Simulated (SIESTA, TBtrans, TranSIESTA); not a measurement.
# Green-function transport: In chain with CO on top of one atom, part 2 of 6

Aim: the current through In chain with CO on top of one atom as the bias grows, with the potential solved under bias. The current runs along the third cell vector; the first and last atoms are layers of the leads.

SIESTA 5.4.2, TranSIESTA 5.4.2 and TBtrans 5.4.2; PBEsol, numerical atomic orbitals (DZP), PseudoDojo norm-conserving files converted to PSML; Green functions with half-infinite leads (the session's first sound run).

So far. Step 2 (The electrode): SIESTA lists orbital radii in bohr. The longest on the lead's atoms, 8.26 bohr, is 4.37 Å, so two such orbitals overlap up to 8.74 Å; the nearest atoms of layers two apart are 11.80 Å apart. The projectors of the pseudopotentials let the Hamiltonian reach a little farther than the overlap. Step 3 (The junction at zero bias): The open region is not held to a fixed charge; it ends 0.0010 electron under neutrality, which is small.

## 4. T(E) at 0 V

This step: PBEsol, numerical atomic orbitals (DZP), PseudoDojo norm-conserving files converted to PSML; open system by non-equilibrium Green functions (TBtrans 5.4.2).

With the Hamiltonian fixed, the transmission follows on an energy grid along the real axis; no further self-consistency is needed.

File TBT.fdf:

```
TS.Voltage 0 eV
%block TBT.k
  1 0 0 0.0
  0 1 0 0.0
  0 0 1 0.0
%endblock TBT.k
%block TBT.Contour.line
  from -2.0125 eV to 2.0125 eV
  delta 0.025 eV
  method mid-rule
%endblock TBT.Contour.line
TBT.T.Bulk true
TBT.DOS.Gf true
TBT.T.Eig 3
TBT.Elecs.Eta 0.0001 eV
TBT.DOS.A true
TBT.Current.Orb true
%include DEV.fdf
```

On the command line:

```console
$ OMP_NUM_THREADS=1 mpirun -n 4 tbtrans TBT.fdf > main.tbt0.out
```

The log of the run:

```text
[set-up: chosen lines alone; mixer, timer, moment and ruler lines and repeats of a warning are left out throughout]
                           *  WELCOME TO TBtrans  *
reinit: Reading from file TBT.fdf
reinit: System Label: DEV
tbt: Number of transport k-points = 1
tbt: Electronic temperature (reference)             =  300.0000 K
tbt: No applied bias
tbt:           >> Electrodes <<
tbt: >> Left
tbt:   Chemical shift                               =    0.000000 eV
tbt:   Electronic temperature                       =  300.000000 K
tbt:   Electrode self-energy imaginary Eta          =  0.1000E-03 eV
tbt: >> Right
tbt:   Chemical shift                               =    0.000000 eV
tbt:   Electronic temperature                       =  300.000000 K
tbt:   Electrode self-energy imaginary Eta          =  0.1000E-03 eV
ts:              >> TBtrans contour <<
 Left principal cell is perfect!
 Right principal cell is perfect!
Region (7): [A]-device
  [ 4 -- 10 ]
  [ 1 -- 3 ]
  [ 4 -- 5 ]
  [ 11 -- 13 ]
  [ 9 -- 10 ]
Region (3): [TRI] device region
tbt: [memory] sum of electrode and sparse: 1.023 MB
tbt: Estimated file size of DEV.TBT.nc: 6.901 MB
[...]
Currents (ensure entire Fermi function window):
Left -> Right, V [V] / I [A]:  0.00000     V /  0.00000     A
Left -> Right, V [V] / P [W]:  0.00000     V /  0.00000     W
```

The job ended after 1.3 s (4 MPI ranks of Arm Neoverse V2, shared host; peak memory 0.19 GiB).

This step gave:

- transmission at the Fermi level: 1.864
- open channels of the lead: 2.998
- conductance: 1.841 G₀
- thermopower: -5.395 μV/K

One spin; set to 0 where a lead has no channel. Table of transmission by energy, zero at the Fermi level:

```tsv
energy (eV)	transmission
-2.000	0.0262
-1.800	0
-1.600	0
-1.400	0
-1.200	0.817
-1.000	0.827
-0.800	0.838
-0.600	0.848
-0.400	0.856
-0.200	0.860
0.000	1.86
0.100	1.89
0.200	1.88
0.400	1.83
0.600	1.81
0.800	1.82
1.000	1.85
1.200	1.88
1.400	1.88
1.600	1.84
1.800	1.76
2.000	1.66
```

Mulliken DOS an atom, one spin over height of the atomic layer and energy from the Fermi level.

log10 of the mean of each cell in states/eV. Values, 12 rows by 5 columns:
```
-0.4 -0.2 -0.7 -0.2 -0.4
-0.5 -0.2 -0.7 -0.2 -0.5
-0.6 -0.2 -0.7 -0.2 -0.6
-0.4 -0.2 -0.7 -0.2 -0.4
-0.2 -0.2 -0.7 -0.2 -0.2
 0.0 -0.1 -0.6 -0.1  0.0
-0.2 -0.4 -0.8 -0.4 -0.2
-1.1 -1.0 -1.2 -1.0 -1.1
-1.1 -1.0 -1.2 -1.0 -1.1
-1.0 -0.9 -1.1 -0.9 -1.0
-3.3 -3.2 -3.4 -3.2 -3.3
-2.6 -2.3 -2.3 -2.3 -2.6
```
Columns: height of the atomic layer (Å) from 10.3 to 22.1; rows upwards: energy from the Fermi level (eV) from -2 to 2.

One spin. The open channels of the lead by energy, zero at the Fermi level:

```tsv
energy (eV)	open channels of the lead
-2.000	1.000
-1.800	9.5e-8
-1.600	6.1e-8
-1.400	5.3e-7
-1.200	1.000
-1.000	1.000
-0.800	1.000
-0.600	1.000
-0.400	1.000
-0.200	1.000
0.000	3.00
0.200	3.00
0.400	3.00
0.600	3.00
0.800	3.00
1.000	3.00
1.200	3.00
1.400	3.00
1.600	3.00
1.800	3.00
2.000	3.00
```

One spin; device region. Density of states, device against energy, zero at the Fermi level; read off at these points:

```tsv
energy (eV)	density of states, device (states/eV)
-2.00	0.189
-1.90	5.3e-4
-1.80	0.00132
-1.70	0.0787
-1.60	8.9e-4
-1.50	4.9e-4
-1.40	0.00111
-1.32	1.24
-1.30	0.996
-1.20	0.705
-1.10	0.633
-1.00	0.599
-0.90	0.578
-0.80	0.565
-0.70	0.557
-0.60	0.553
-0.50	0.553
-0.40	0.559
-0.30	0.578
-0.20	0.649
-0.10	5.31
-0.08	5.36
0.00	5.10
0.10	4.61
0.20	4.20
0.30	3.86
0.40	3.57
0.50	3.31
0.60	3.09
0.70	2.91
0.80	2.75
0.90	2.63
1.00	2.54
1.10	2.47
1.20	2.44
1.30	2.42
1.40	2.43
1.50	2.46
1.60	2.50
1.70	2.56
1.80	2.63
1.90	2.71
2.00	2.78
```

Table of eigenchannel transmission by energy, zero at the Fermi level:

```tsv
energy (eV)	channel 1	channel 2	channel 3
-2.000	0.0262	1.9e-11	4.5e-12
-1.800	2.2e-7	1.8e-11	4.5e-12
-1.600	2.8e-7	1.9e-11	4.4e-12
-1.400	9.9e-7	1.9e-11	4.3e-12
-1.200	0.817	1.9e-11	4.1e-12
-1.000	0.827	1.9e-11	3.8e-12
-0.800	0.838	1.9e-11	3.8e-12
-0.600	0.848	1.9e-11	4.8e-12
-0.400	0.856	1.3e-10	1.9e-11
-0.200	0.860	5.3e-7	5.8e-9
0.000	0.931	0.785	0.149
0.200	0.928	0.768	0.184
0.400	0.925	0.676	0.233
0.600	0.920	0.590	0.301
0.800	0.913	0.524	0.386
1.000	0.903	0.482	0.469
1.200	0.889	0.578	0.414
1.400	0.868	0.663	0.350
1.600	0.840	0.731	0.270
1.800	0.801	0.784	0.178
2.000	0.822	0.749	0.0880
```

The conductance is 1.84 G0. The largest eigenchannels at the Fermi level pass 0.93, 0.78 and 0.15. By hand: With G0 = 2e²/h = 77.48 µS, G = 1.84 × 77.48 µS = 143 µS, a resistance of 7.01 kΩ. The shot noise follows from the channels: F = ΣT(1 − T)/ΣT = 0.360 / 1.86 = 0.19.

## 5. Self-consistent junction under bias, case first run, bias 0.1 V

This step: PBEsol, numerical atomic orbitals (DZP), PseudoDojo norm-conserving files converted to PSML; open system by non-equilibrium Green functions (TranSIESTA 5.4.2).

The lower lead's level is set to +0.05 eV and the upper one's to -0.05 eV. The run starts from the density of the voltage before, since a large jump in bias often fails to converge.

File DEV.fdf:

```
SystemLabel DEV
NumberOfAtoms 13
NumberOfSpecies 3
%block ChemicalSpeciesLabel
  1 49 In
  2 6 C
  3 8 O
%endblock ChemicalSpeciesLabel
LatticeConstant 1.0 Ang
%block LatticeVectors
  9.000000 0.000000 0.000000
  0.000000 9.000000 0.000000
  0.000000 0.000000 32.450000
%endblock LatticeVectors
AtomicCoordinatesFormat Ang
%block AtomicCoordinatesAndAtomicSpecies
  4.500000 4.500000 1.475000 1
  4.500000 4.500000 4.425000 1
  4.500000 4.500000 7.375000 1
  4.500000 4.500000 10.325000 1
  4.500000 4.500000 13.275000 1
  4.500000 4.500000 16.225000 1
  6.445700 4.500000 16.225000 2
  7.605700 4.500000 16.225000 3
  4.500000 4.500000 19.175000 1
  4.500000 4.500000 22.125000 1
  4.500000 4.500000 25.075000 1
  4.500000 4.500000 28.025000 1
  4.500000 4.500000 30.975000 1
%endblock AtomicCoordinatesAndAtomicSpecies
XC.Functional GGA
XC.Authors PBEsol
PAO.BasisSize DZP
PAO.EnergyShift 0.01 Ry
PAO.SplitNorm 0.15
Mesh.Cutoff 300 Ry
ElectronicTemperature 300 K
Spin non-polarized
MaxSCFIterations 120
SCF.MustConverge true
SCF.DM.Tolerance 0.002
SCF.H.Tolerance 0.03 eV
TS.SCF.DM.Tolerance 0.0001
TS.SCF.H.Tolerance 3.675e-04 Ry
SCF.Mixer.Method Pulay
SCF.Mixer.Weight 0.1
SCF.Mixer.History 4
WriteMullikenPop 1
%block kgrid.MonkhorstPack
  1 0 0 0.0
  0 1 0 0.0
  0 0 5 0.0
%endblock kgrid.MonkhorstPack
%block TS.Elecs
  Left
  Right
%endblock TS.Elecs
%block TS.Elec.Left
  HS ELEC.TSHS
  DM-init bulk
  chemical-potential Left
  semi-inf-direction -A3
  electrode-position 1
  bulk true
  Eta 0.0001 eV
  Out-of-core true
  tbt.Out-of-core false
%endblock TS.Elec.Left
%block TS.Elec.Right
  HS ELEC.TSHS
  DM-init bulk
  chemical-potential Right
  semi-inf-direction +A3
  electrode-position end -1
  bulk true
  Eta 0.0001 eV
  Out-of-core true
  tbt.Out-of-core false
%endblock TS.Elec.Right
%block TS.ChemPots
  Left
  Right
%endblock TS.ChemPots
%block TS.ChemPot.Left
  mu V/2
  contour.eq
    begin
      C-Left
      T-Left
    end
%endblock TS.ChemPot.Left
%block TS.Contour.C-Left
  part circle
  from -40.0 eV + V/2 to -10 kT + V/2
  points 25
  method g-legendre
%endblock TS.Contour.C-Left
%block TS.Contour.T-Left
  part tail
  from prev to inf
  points 10
  method g-fermi
%endblock TS.Contour.T-Left
%block TS.ChemPot.Right
  mu -V/2
  contour.eq
    begin
      C-Right
      T-Right
    end
%endblock TS.ChemPot.Right
%block TS.Contour.C-Right
  part circle
  from -40.0 eV - V/2 to -10 kT - V/2
  points 25
  method g-legendre
%endblock TS.Contour.C-Right
%block TS.Contour.T-Right
  part tail
  from prev to inf
  points 10
  method g-fermi
%endblock TS.Contour.T-Right
TS.Elecs.Neglect.Principal true
TS.Contours.Eq.Pole 2.5 eV
%block TS.Contours.nEq
  neq
%endblock TS.Contours.nEq
%block TS.Contour.nEq.neq
  part line
  from -|V|/2 - 5 kT to |V|/2 + 5 kT
  delta 0.02 eV
  method mid-rule
%endblock TS.Contour.nEq.neq
SaveElectrostaticPotential true
DM.UseSaveDM true
SolutionMethod transiesta
TS.Voltage 0.1 eV
TS.SCF.dQ.Converge false
TS.Contours.nEq.Eta 0.005 eV
```

On the command line:

```console
$ OMP_NUM_THREADS=1 mpirun -n 4 siesta DEV.fdf > main.scf0.1.out
```

The log of the run:

```text
[set-up: chosen lines alone; mixer, timer, moment and ruler lines and repeats of a warning are left out throughout]
                           *  WELCOME TO SIESTA  *
reinit: Reading from file DEV.fdf
reinit: System Label: DEV
Semicore shell(s) with 10 electrons included in the valence for In
# WARNING: This information might be incomplete!
siesta: System type = slab
initatomlists: Number of atoms, orbitals, and projectors:     13   224   219
redata: Spin configuration                          = none
redata: Mesh Cutoff                                 =   300.0000 Ry
redata: Max. number of SCF Iter                     =      120
Total number of electrons:   153.000000
siesta: k-grid: Number of k-points = 3
ts: Voltage                                         =    0.1000 Volts
ts: Electronic temperature                          =  300.000000 K
ts: Solution method                                 =    BTD
ts:           >> Electrodes <<
ts: >> Left
ts:   Semi-infinite direction for electrode         = negative wrt. E3
ts:   Chemical shift                                =    0.050000 eV
ts:   Electronic temperature                        =  300.000000 K
ts:   Bulk H, S in electrode region                 =    T
ts: >> Right
ts:   Semi-infinite direction for electrode         = positive wrt. E3
ts:   Chemical shift                                =   -0.050000 eV
ts:   Electronic temperature                        =  300.000000 K
ts:   Bulk H, S in electrode region                 =    T
ts:            >> Residual contour <<
ts:    Number of poles                              =   16
ts:    Number of poles                              =   16
ts:          >> Equilibrium contour <<
ts:         >> non-Equilibrium contour <<
 Left principal cell is perfect!
 Right principal cell is perfect!
Attempting to read DM, EDM from TSDE file... Succeeded...
                     *  WELCOME TO TRANSIESTA  *
InitMesh: MESH = 96 x 96 x 360 = 3317760
InitMesh: Mesh cutoff (required, used) =   300.000   314.456 Ry
[...]
transiesta: Charge distribution, target =    153.00000
Total charge                  [Q]  :    152.99901
Device                        [D]  :     74.17230
Left                          [E1] :    38.16250
Left                 / device [C1] :     0.83211
Right                         [E2] :    38.16250
Right                / device [C2] :     0.83211
Other                         [O]  :      0.83750
Excess charge                [dQ]  : -9.92764E-04
ts-q:         D        E1        C1        E2        C2         dQ
ts-q:    74.163    38.162     0.849    38.162     0.805 -0.207E-01
[...]
iscf     Eharris(eV)        E_KS(eV)     FreeEng(eV)     dDmax    Ef(eV) dHmax(eV)
ts-scf:    1   -24848.115525   -24848.321385   -24848.321385  0.034845 -3.385200  0.824757
ts-q:    74.184    38.162     0.762    38.162     0.906  0.133E-01
ts-scf:    2   -24846.371392   -24847.877535   -24847.877535  0.082982 -3.385200  2.932491
ts-q:    74.201    38.162     0.833    38.162     0.836  0.329E-01
ts-scf:    3   -24848.674049   -24848.628010   -24848.628010  0.063513 -3.385200  0.176613
ts-q:    74.168    38.162     0.829    38.162     0.832 -0.738E-02
ts-scf:    4   -24848.280039   -24848.455923   -24848.455923  0.004232 -3.385200  0.054599
ts-q:    74.174    38.162     0.828    38.162     0.833 -0.250E-02
ts-scf:    5   -24848.473347   -24848.464507   -24848.464507  0.001581 -3.385200  0.020401
ts-q:    74.175    38.162     0.828    38.162     0.834 -0.339E-03
ts-scf:    6   -24848.484195   -24848.474304   -24848.474304  0.000574 -3.385200  0.018364
ts-q:    74.174    38.162     0.828    38.162     0.834 -0.194E-02
ts-scf:    7   -24848.456037   -24848.465220   -24848.465220  0.000412 -3.385200  0.009506
ts-q:    74.173    38.162     0.827    38.162     0.834 -0.307E-02
ts-scf:    8   -24848.452943   -24848.459095   -24848.459095  0.001087 -3.385200  0.022615
ts-q:    74.174    38.162     0.828    38.162     0.834 -0.176E-02
ts-scf:    9   -24848.469576   -24848.464323   -24848.464323  0.000326 -3.385200  0.011059
ts-q:    74.174    38.162     0.828    38.162     0.834 -0.172E-02
ts-scf:   10   -24848.463299   -24848.463819   -24848.463819  0.000920 -3.385200  0.005413
ts-q:    74.173    38.162     0.827    38.162     0.834 -0.312E-02
ts-scf:   11   -24848.449351   -24848.456620   -24848.456620  0.000562 -3.385200  0.007055
ts-q:    74.174    38.162     0.827    38.162     0.834 -0.176E-02
ts-scf:   12   -24848.470230   -24848.463386   -24848.463386  0.000285 -3.385200  0.008573
ts-q:    74.174    38.162     0.827    38.162     0.834 -0.201E-02
ts-scf:   13   -24848.459379   -24848.461399   -24848.461399  0.000589 -3.385200  0.003108
ts-q:    74.174    38.162     0.827    38.162     0.834 -0.205E-02
ts-scf:   14   -24848.462602   -24848.461996   -24848.461996  0.000149 -3.385200  0.003955
ts-q:    74.174    38.162     0.827    38.162     0.834 -0.220E-02
ts-scf:   15   -24848.459979   -24848.460992   -24848.460992  0.000289 -3.385200  0.002518
ts-q:    74.174    38.162     0.827    38.162     0.834 -0.185E-02
ts-scf:   16   -24848.464199   -24848.462588   -24848.462588  0.000097 -3.385200  0.002435
SCF Convergence by DM+H criterion
max |DM_out - DM_in|         :     0.0000966237
max |H_out - H_in|      (eV) :     0.0024347971
     Q(TS) - Q(dev)          :    -0.0018533646
SCF cycle converged after 16 iterations
[...]
siesta: E_KS(eV) =           -20424.8190
[...]
Max    4.163818    constrained
[...]
Max    4.163818    constrained
[...]
transiesta: Charge distribution, target =    153.00000
Total charge                  [Q]  :    152.99815
Device                        [D]  :     74.17423
Left                          [E1] :    38.16250
Left                 / device [C1] :     0.82735
Right                         [E2] :    38.16250
Right                / device [C2] :     0.83406
Other                         [O]  :      0.83750
Excess charge                [dQ]  : -1.85336E-03
[...]
siesta: Final energy (eV):
siesta:  Band Struct. =   -2326.338494
siesta:       Kinetic =   12919.534846
siesta:       Hartree =   13463.389601
siesta:         Edftu =       0.000000
siesta:       Eso     =       0.000000
siesta:    Ext. field =       0.000000
siesta:         Exch. =   -5694.465404
siesta:         Corr. =    -391.344220
siesta:     Bulk bias =       0.000000
siesta:   Exch.-corr. =   -6085.809624
siesta:  Ion-electron =  -38558.314933
siesta:       Ion-ion =   -2163.618893
siesta:       Ekinion =       0.000000
siesta: D3 dispersion =       0.000000
siesta:         Total =  -20424.819003
ts:         E-dN  =       0.320196
ts:     Band Stru =   -1144.419162
ts:       Kinetic =    6092.961481
ts:      Ion-elec =  -36155.385153
ts:         Total =  -24848.462588
siesta:         Fermi =      -3.385200
siesta: Atomic forces (eV/Ang):
siesta:      1    0.000015   -0.000000   -0.040961
siesta:      2   -0.000047   -0.000000    0.000058
siesta:      3   -0.019999   -0.000000   -0.039163
siesta:      4    0.004177    0.000000   -0.197608
siesta:      5    0.063042    0.000000    0.470886
siesta:      6   -4.163818    0.000000    0.017779
siesta:      7    2.040231    0.000000    0.026893
siesta:      8    2.006119    0.000000   -0.010252
siesta:      9    0.103150   -0.000000   -0.518622
siesta:     10   -0.048409    0.000000    0.157123
siesta:     11    0.009816   -0.000000    0.164671
siesta:     12   -0.000623    0.000000   -0.004083
siesta:     13   -0.000002    0.000000   -0.043302
siesta: ----------------------------------------
siesta:    Tot   -0.006346   -0.000000   -0.016581
[...]
WARNING: BASIS_ENTHALPY and BASIS_HARRIS_ENTHALPY files are deprecated. They will be removed in future releases.
[...]
Mulliken Atomic Populations:
Atom #   charge [q] valence [e]  Species
     1    -0.000000   13.000000  In
     2    -0.000348   13.000348  In
     3     0.005422   12.994578  In
     4     0.003293   12.996707  In
     5     0.097377   12.902623  In
     6    -0.251922   13.251922  In
     7    -0.177787    4.177787  C
     8     0.218074    5.781926  O
     9     0.098692   12.901308  In
    10     0.007333   12.992667  In
    11     0.001995   12.998005  In
    12    -0.000276   13.000276  In
    13     0.000000   13.000000  In
--------------------
 Total     0.001853
[...]
dhscf: Vacuum level (max, mean) =    0.356189    0.010558 eV
[...]
Job completed
Job completed
```

Run time: 21 s. Hardware: 4 MPI ranks; peak memory 1.3 GiB.

Numbers from this step:

```yaml
excess_charge_of_the_open_region: -0.00185 e
```

Electrostatic, mean over the points within 1.5 Å of the atoms' projections. Table of potential energy less that at 0 V, bias 0.1 V by z:

```tsv
z (Å)	potential energy less that at 0 V, bias 0.1 V (eV)
0	0.0500
1	0.0488
2	0.0475
3	0.0463
4	0.0452
5	0.0445
6	0.0446
7	0.0469
8	0.0496
9	0.0445
10	0.0446
11	0.0411
12	0.0317
13	0.0238
14	0.0115
15	0.00353
16	0.00261
17	0.00100
18	-0.00451
19	-0.0179
20	-0.0280
21	-0.0378
22	-0.0479
23	-0.0468
24	-0.0491
25	-0.0491
26	-0.0466
27	-0.0458
28	-0.0459
29	-0.0466
30	-0.0475
31	-0.0486
32	-0.0497
```

The open region is not held to a fixed charge; it ends 0.0019 electron under neutrality, which is small.

## 6. Transmission and current under bias, case first run, bias 0.1 V

This step: PBEsol, numerical atomic orbitals (DZP), PseudoDojo norm-conserving files converted to PSML; open system by non-equilibrium Green functions (TBtrans 5.4.2).

The transmission is formed anew from the Hamiltonian under bias, and the current is its integral weighted by the difference of the leads' Fermi functions.

TBT.fdf, as its differences from that of step 4:

```diff
@@ -1,2 +1,2 @@
-TS.Voltage 0 eV
+TS.Voltage 0.1 eV
 %block TBT.k
```

On the command line:

```console
$ OMP_NUM_THREADS=1 mpirun -n 4 tbtrans TBT.fdf > main.tbt0.1.out
```

The log of the run:

```text
[set-up: chosen lines alone; mixer, timer, moment and ruler lines and repeats of a warning are left out throughout]
                           *  WELCOME TO TBtrans  *
reinit: Reading from file TBT.fdf
reinit: System Label: DEV
tbt: Number of transport k-points = 1
tbt: Electronic temperature (reference)             =  300.0000 K
tbt: Voltage                                        =    0.1000 Volts
tbt:           >> Electrodes <<
tbt: >> Left
tbt:   Chemical shift                               =    0.050000 eV
tbt:   Electronic temperature                       =  300.000000 K
tbt:   Electrode self-energy imaginary Eta          =  0.1000E-03 eV
tbt: >> Right
tbt:   Chemical shift                               =   -0.050000 eV
tbt:   Electronic temperature                       =  300.000000 K
tbt:   Electrode self-energy imaginary Eta          =  0.1000E-03 eV
ts:              >> TBtrans contour <<
 Left principal cell is perfect!
 Right principal cell is perfect!
Region (7): [A]-device
  [ 4 -- 10 ]
  [ 1 -- 3 ]
  [ 4 -- 5 ]
  [ 11 -- 13 ]
  [ 9 -- 10 ]
Region (3): [TRI] device region
tbt: [memory] sum of electrode and sparse: 1.023 MB
tbt: Estimated file size of DEV.TBT.nc: 6.901 MB
[...]
Currents (ensure entire Fermi function window):
Left -> Right, V [V] / I [A]: 0.100000     V / 0.704316E-05 A
Left -> Right, V [V] / P [W]: 0.100000     V / -.325429E-06 W
```

It took 1.3 s on 4 MPI ranks; peak memory 0.19 GiB.

This step gave:

```
transmission at the Fermi level : 1.875
current                         : 1.41e-5 A, both spins
```

One spin; bias 0.1 V; set to 0 where a lead has no channel. The transmission by energy, zero at the mean Fermi level:

```tsv
energy (eV)	transmission
-2.000	0
-1.900	0
-1.800	0
-1.700	0
-1.600	0
-1.500	0
-1.400	0
-1.300	0
-1.200	0.788
-1.100	0.815
-1.000	0.823
-0.900	0.830
-0.800	0.836
-0.700	0.842
-0.600	0.848
-0.500	0.852
-0.400	0.856
-0.300	0.859
-0.200	0.878
-0.100	1.34
0.000	1.87
0.100	1.91
0.200	1.89
0.300	1.86
0.400	1.83
0.500	1.82
0.600	1.81
0.700	1.81
0.800	1.82
0.900	1.83
1.000	1.85
1.100	1.87
1.200	1.88
1.300	1.89
1.400	1.88
1.500	1.87
1.600	1.85
1.700	1.81
1.800	1.77
1.900	1.72
2.000	1.66
```

The current is 14.1 μA for both spins, so I/V is 1.82 G0. TBtrans prints one spin, half of that. By hand: Landauer's sum over the window from -0.05 to 0.05 eV: T at five even points is 1.78, 1.84, 1.87, 1.89, 1.90, Simpson's rule gives a mean of 1.86, and I ≈ 77.48 µS × 1.86 × 0.1 V = 14.4 μA, with sharp Fermi edges.

(Part 2 of 6 ends here.)

[Logs are printed without paths, hosts, clocks, repeated set-up lines and the standing remarks that a program may print on its own settings, such as how far it seeks lower states.]

[Hosts, paths, dates, database ids (printed as entryN), source tags and the programs' standing remarks are cut or masked in the printed files.]

[The hand estimate by Mott's formula is printed only where it lies within 25 % of the full integral.]
